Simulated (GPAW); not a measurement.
Records of electronic-structure calculations.

```json
{"subject": "STM contrast on 1T-SnI2 monolayer", "lattice_ang": [[4.5624, 0.0, 0.0], [-2.2812, 3.9511, 0.0], [0.0, 0.0, 21.7089]], "atoms": [["I", 0.6667, 0.3333, 0.4146], ["Sn", 0.0, 0.0, 0.5], ["I", 0.3333, 0.6667, 0.5854]], "method": "GPAW, PAW setups; slab in vacuum (and 1 further level or step)", "program": "GPAW 26.7.0", "settings_of_one_run": "mode pw, cutoff 400 eV, PBE, k mesh (9, 9), fermi-dirac smearing, smearing width 0.05 eV, nbands 200, dipole on, probe 6.8 Å, height 4 Å, vac 9 Å, STM (-1.5, 2) V", "cost": "3 runs, 53 min in all on 1 thread of Arm Neoverse N1, shared host (the runs of this entry)", "notes": "The images are of Tersoff-Hamann type: an s-wave tip, no tip-sample forces, heights closer than in a microscope. The layer’s cell and atoms come from the relaxation; spin-orbit coupling and temperature are left out.", "results": {"work_function_both_faces_fermi_level_placed_in_the_gap_by_the_smearing": "4.88 eV", "ionisation_energy_from_the_upper_face_highest_filled_level_on_the_mesh": "5.99 eV", "electron_affinity_from_the_upper_face_lowest_empty_kohn_sham_level_on_the_mesh": "3.94 eV", "dipole_along_the_normal": "-2.0e-5 e Å, near the numerical noise", "corrugation_at_minus_1p5_v": "0.454 Å", "corrugation_at_2_v": "0.334 Å"}}
```

[Logs are printed without paths, hosts, clocks, repeated set-up lines and the standing remarks that a program may print on its own settings, such as how far it seeks lower states.]

[Hosts, paths, dates, database ids (printed as entryN), source tags and the programs' standing remarks are cut or masked in the printed files.]
